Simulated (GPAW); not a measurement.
# Quasiparticle gap of CaBr2 (2H monolayer) in GPAW

How does a plane-wave GW calculation on CaBr2 (2H monolayer) run from the first input to the gap?

Method: PBE and many-body steps on it, plane waves, in GPAW 26.7.0.

Most raw output is cut from this account.

### 1. Starting point

The cell holds 3 atoms: 1 Ca and 2 Br. Cell: a = 3.783 Å, b = 3.783 Å, c = 14.700 Å, α = 90.0°, β = 90.0°, γ = 120.0°. Vacuum lies along c.

The start is a generated structure, not a measured one.

### 2. Relaxation

This step: GPAW 26.7.0; DFT, PBE, plane waves, PAW.

A relaxation at this level of theory: leftover forces would pass straight into the levels.

The input, run.py:

```python
import json
import numpy as np
from gpaw.mpi import world
from ase import Atoms
from ase.constraints import FixSymmetry
from ase.filters import FrechetCellFilter
from ase.optimize import BFGS
from gpaw import GPAW, PW, FermiDirac

atoms = Atoms(['Ca', 'Br', 'Br'],
    cell=[[3.7826340400, 0.0000000000, 0.0000000000],
      [-1.8913170200, 3.2758571719, 0.0000000000],
      [0.0000000000, 0.0000000000, 14.7000000000]],
    scaled_positions=[[0.3333333333, 0.6666666667, 0.5000000000],
      [0.6666666667, 0.3333333333, 0.6256217850],
      [0.6666666667, 0.3333333333, 0.3743782150]],
    pbc=(True, True, False))
atoms.set_constraint(FixSymmetry(atoms))
atoms.calc = GPAW(mode=PW(550),
    xc='PBE',
    kpts={'size': (9, 9, 1), 'gamma': True},
    occupations=FermiDirac(0.02),
    convergence={'density': 1e-5},
    txt='relax.txt')
steps = []
opt = BFGS(FrechetCellFilter(atoms, mask=[1, 1, 0, 0, 0, 1]), logfile='bfgs.log')
opt.attach(lambda: steps.append([atoms.get_potential_energy(), atoms.cell[:], atoms.positions.copy(), atoms.get_forces()]))
converged = opt.run(fmax=0.03, steps=50)
res = {'converged': bool(converged), 'steps': steps, 'cell': atoms.cell[:], 'frac': atoms.get_scaled_positions()}

if world.rank == 0:
    with open('result.json', 'w') as f:
        json.dump(res, f, default=lambda x: x.tolist())
```

Command:

```sh
$ mpirun -n 8 gpaw python run.py
```

Run time: 34 s. Hardware: 8 MPI ranks of Arm Neoverse V1, shared host; peak memory 1.7 GiB; 4.5 min of CPU time.

Step by step:

```csv
step,energy less that of the first step (eV),largest force (eV/Å)
1,0.0000,0.0302
2,-0.0328,0.0635
3,-0.2355,0.3478
4,-0.2442,0.3547
5,-0.2512,0.3207
6,-0.2607,0.2169
7,-0.2677,0.0722
8,-0.2696,0.0007
```

The atoms that moved most (Å):

```csv
atom,dx,dy,dz,length
Br3,0.000,0.000,0.091,0.091
Br2,0.000,0.000,-0.091,0.091
```

Final coordinates:

```cif
data_structure
_symmetry_space_group_name_H-M 'P 1'
_symmetry_Int_Tables_number 1
_cell_length_a 4.1246
_cell_length_b 4.1246
_cell_length_c 14.7000
_cell_angle_alpha 90.000
_cell_angle_beta 90.000
_cell_angle_gamma 120.000
_cell_volume 216.57
loop_
_atom_site_label
_atom_site_type_symbol
_atom_site_fract_x
_atom_site_fract_y
_atom_site_fract_z
_atom_site_occupancy
Ca1 Ca 0.33333 0.66667 0.50000 1
Br2 Br 0.66667 0.33333 0.61941 1
Br3 Br 0.66667 0.33333 0.38059 1
```

### 3. Ground state

The ground-state density comes first.

The input, run.py:

```python
import json
import numpy as np
from gpaw.mpi import world
from ase import Atoms
from gpaw import GPAW, PW, FermiDirac

atoms = Atoms(['Ca', 'Br', 'Br'],
    cell=[[4.1245502479, 0.0000000000, 0.0000000000],
      [-2.0622751240, 3.5719652939, 0.0000000000],
      [0.0000000000, 0.0000000000, 14.7000000000]],
    scaled_positions=[[0.3333333333, 0.6666666667, 0.5000000000],
      [0.6666666667, 0.3333333333, 0.6194123456],
      [0.6666666667, 0.3333333333, 0.3805876544]],
    pbc=(True, True, False))
calc = GPAW(mode=PW(450),
    xc='PBE',
    kpts={'size': (9, 9, 1), 'gamma': True},
    occupations=FermiDirac(0.001),
    nbands=-7,
    convergence={'density': 1e-6, 'bands': -3},
    maxiter=100,
    txt='gs.txt')
atoms.calc = calc
res = {'energy': atoms.get_potential_energy()}
kpts = calc.get_ibz_k_points()
res['kpts'] = kpts
res['eigenvalues'] = [calc.get_eigenvalues(kpt=k) for k in range(len(kpts))]
res['n_electrons'] = calc.get_number_of_electrons()
calc.write('gs.gpw')

if world.rank == 0:
    with open('result.json', 'w') as f:
        json.dump(res, f, default=lambda x: x.tolist())
```

Command:

```sh
$ mpirun -n 8 gpaw python run.py
```

Elapsed: 7.8 s, on 8 MPI ranks; peak memory 1.3 GiB; 62 s of CPU time.

This step gave:

```yaml
total_energy: -11.07 eV
gap: 4.216 eV
k_of_the_valence_top: 0.4444, 0.4444, 0
k_of_the_conduction_bottom: 0.4444, 0, 0
least_direct_gap: 4.220 eV
```

The gap is indirect, with the least direct gap 0.003 eV higher.

### 4. Bands along the symmetry lines

The cheap functional maps the bands first; the places of the edges decide which points the dearer methods must see.

The input, run.py:

```python
import json
import numpy as np
from gpaw.mpi import world
from gpaw import GPAW

path = [[0.000000, 0.000000, 0.000000],
    [0.062500, 0.000000, 0.000000],
    [0.125000, 0.000000, 0.000000],
    [0.187500, 0.000000, 0.000000],
    [0.250000, 0.000000, 0.000000],
    [0.312500, 0.000000, 0.000000],
    [0.375000, 0.000000, 0.000000],
    [0.437500, 0.000000, 0.000000],
    [0.500000, 0.000000, 0.000000],
    [0.479167, 0.041667, 0.000000],
    [0.458333, 0.083333, 0.000000],
    [0.437500, 0.125000, 0.000000],
    [0.416667, 0.166667, 0.000000],
    [0.395833, 0.208333, 0.000000],
    [0.375000, 0.250000, 0.000000],
    [0.354167, 0.291667, 0.000000],
    [0.333333, 0.333333, 0.000000],
    [0.291667, 0.291667, 0.000000],
    [0.250000, 0.250000, 0.000000],
    [0.208333, 0.208333, 0.000000],
    [0.166667, 0.166667, 0.000000],
    [0.125000, 0.125000, 0.000000],
    [0.083333, 0.083333, 0.000000],
    [0.041667, 0.041667, 0.000000],
    [0.000000, 0.000000, 0.000000]]
calc = GPAW('gs.gpw').fixed_density(kpts=path,
    symmetry='off',
    nbands=22,
    convergence={'bands': 18},
    txt='bands.txt')
res = {}
kpts = calc.get_ibz_k_points()
res['kpts'] = kpts
res['eigenvalues'] = [calc.get_eigenvalues(kpt=k) for k in range(len(kpts))]
res['n_electrons'] = calc.get_number_of_electrons()

if world.rank == 0:
    with open('result.json', 'w') as f:
        json.dump(res, f, default=lambda x: x.tolist())
```

Command:

```sh
$ mpirun -n 8 gpaw python run.py
```

Elapsed: 11 s, on 8 MPI ranks; peak memory 1.4 GiB.

Numbers from this step:

```
gap                        : 4.203 eV
k of the valence top       : 0.4375, 0.125, 0
k of the conduction bottom : 0.5, 0, 0
least direct gap           : 4.203 eV
```

The gap is 4.203 eV, −0.014 eV from the run before at this level.

Electronic bands along the path, in eV, zero at the top of the highest filled band:

```csv
point,band 9,band 10,band 11,band 12,band 13,band 14,band 15,band 16
Γ,-0.42,-0.11,-0.11,-0.10,4.68,5.37,5.74,5.74
halfway,-0.87,-0.48,-0.36,-0.04,4.55,5.89,6.04,6.10
M,-1.48,-0.58,-0.55,0.00,4.20,6.18,6.51,6.51
halfway,-1.43,-0.90,-0.77,0.00,4.43,6.20,6.43,6.63
K,-1.40,-1.37,-0.96,0.00,4.70,5.92,6.64,6.70
halfway,-0.98,-0.61,-0.50,-0.02,4.53,5.96,6.00,6.31
Γ,-0.42,-0.11,-0.11,-0.10,4.68,5.37,5.74,5.74
```

### 5. Empty states on the mesh, 6×6×1 mesh, 361 bands

The sums over transitions need many empty states on a uniform mesh; this step solves for them.

The input, run.py:

```python
import json
import numpy as np
from gpaw.mpi import world
from gpaw import GPAW

calc = GPAW('gs.gpw').fixed_density(kpts={'size': (6, 6, 1), 'gamma': True},
    parallel={'domain': 1, 'band': 1},
    txt='nscf.txt')
calc.diagonalize_full_hamiltonian(nbands=361)
calc.write('full.gpw', mode='all')
res = {}
kpts = calc.get_ibz_k_points()
res['kpts'] = kpts
res['eigenvalues'] = [calc.get_eigenvalues(kpt=k) for k in range(len(kpts))]
res['n_electrons'] = calc.get_number_of_electrons()

if world.rank == 0:
    with open('result.json', 'w') as f:
        json.dump(res, f, default=lambda x: x.tolist())
```

Command:

```sh
$ mpirun -n 7 gpaw python run.py
```

The job ended after 1.8 min (7 MPI ranks; peak memory 11 GiB; 12 min of CPU time).

Numbers from this step:

```
gap                                                           : 4.203 eV
k of the valence top                                          : 0.5, 0.5, 0
k of the conduction bottom                                    : 0.5, 0.5, 0
least direct gap                                              : 4.203 eV
k points computed                                             : 7
lowest point of the top converged band, above the valence top : 80.7142 eV
```

On this mesh the gap is 4.203 eV.

### 6. Screening and self-energy, 6×6×1 mesh, 163 bands, screening to 48 eV

Now the one-shot GW correction: screening in the RPA, then the self-energy of the levels asked for.

This step: G0W0 on PBE, plane waves, PAW.

The input, run.py:

```python
import json
import numpy as np
from gpaw.mpi import world
from gpaw.response.g0w0 import G0W0

gw = G0W0('full.gpw',
    filename='gw',
    kpts=[0, 6],
    bands=(10, 14),
    ecut=48,
    nbands=163,
    truncation='2D',
    integrate_gamma='sphere',
    q0_correction=True,
    frequencies={'type': 'nonlinear', 'domega0': 0.15, 'omega2': 15.0},
    eta=0.1,
    nblocksmax=True)
gw.calculate()
res = {mode: {k: v for k, v in r.items() if k != 'sigma_eskwn'}
       for mode, r in gw.all_results.items()}

if world.rank == 0:
    with open('result.json', 'w') as f:
        json.dump(res, f, default=lambda x: x.tolist())
```

Command:

```sh
$ mpirun -n 8 gpaw python run.py
```

Wall time 47 s (8 MPI ranks); peak memory 2.9 GiB.

Numbers from this step:

| Item | Value |
| --- | --- |
| G0W0 gap on the points computed | 7.194 eV |
| least direct G0W0 gap on the computed points | 7.220 eV |
| Z at the valence top | 0.8028 |
| Z at the conduction bottom | 0.8518 |
| starting gap on the mesh | 4.203 eV |
| k of the valence top | 0.5, 0.5, 0 |
| k of the conduction bottom | 0, 0, 0 |

The gap on the mesh goes from 4.20 eV to 7.19 eV, a correction of +2.99 eV.

Limits: finite bands, cutoff and mesh; no spin-orbit coupling. v1 is the top filled band, c1 the lowest empty one. The levels before and after the correction (eV, zero at the valence-band top of each column):

```csv
,conduction bottom,valence top
Kohn-Sham,4.20,0.00
G0W0,7.19,0.00
```

```csv
,level,energy (eV)
Kohn-Sham,Γ v2,-0.107
Kohn-Sham,Γ v1,-0.103
Kohn-Sham,Γ c1,4.686
Kohn-Sham,Γ c2,5.367
Kohn-Sham,(0.5 0.5 0) v2,-0.553
Kohn-Sham,(0.5 0.5 0) v1,0.000
Kohn-Sham,(0.5 0.5 0) c1,4.203
Kohn-Sham,(0.5 0.5 0) c2,6.185
G0W0,Γ v2,-0.025
G0W0,Γ v1,-0.160
G0W0,Γ c1,7.194
G0W0,Γ c2,9.474
G0W0,(0.5 0.5 0) v2,-0.589
G0W0,(0.5 0.5 0) v1,0.000
G0W0,(0.5 0.5 0) c1,7.587
G0W0,(0.5 0.5 0) c2,10.287
```

### 7. Where the time went

Times are wall times on the hardware named with each run, good to a factor of about two.

```csv
step,time,share,memory (GiB)
relaxation,34 s,16 %,1.7
ground state,7.8 s,4 %,1.3
bands along the symmetry lines,11 s,5 %,1.4
empty states on the mesh,1.8 min,51 %,11
screening and self-energy,47 s,23 %,2.9
```

### 8. Outcome

| Property | Result |
| --- | --- |
| PBE gap | 4.20 eV, indirect (only 1 meV under the direct gap) |
| G0W0 gap on the mesh | 7.19 eV |
| GW settings | 6×6×1 mesh, 163 bands, screening to 48 eV, full frequency, Hilbert transform |
| known limits | not at the basis limit; no spin-orbit coupling |

What this shows: G0W0 moves the gap on the mesh from 4.20 eV to 7.19 eV (+2.99 eV), with Z of 0.80 and 0.85 at the edges. Only 2 of the mesh's irreducible points were corrected, so a valley elsewhere could overtake. The dearest step here is «empty states on the mesh». Bands and cutoff are finite, so the gap is not at the basis limit. The miss can reach some tenths of an eV and take either sign; the mesh is an error of its own. These stock PAW sets were not made for GW; the filled d or f shell of Br lies in the frozen core, which bears on start and correction. In the G0W0 run levels were corrected at 2 k points alone, so a gap called «on the mesh» is the least over those, and an edge elsewhere would be missed. The many-body steps are scalar-relativistic: spin-orbit coupling is not in them.

[Paths, hosts, dates, memory and timing lines, banners, echoed tables and standing remarks are left out of the program output.]

[Logs are printed without paths, hosts, clocks, repeated set-up lines and the standing remarks that a program may print on its own settings, such as how far it seeks lower states.]

[Runs of the session that timed out or met a known fault of the program may be left out.]

[Hosts, paths, dates, database ids (printed as entryN), source tags and the programs' standing remarks are cut or masked in the printed files.]
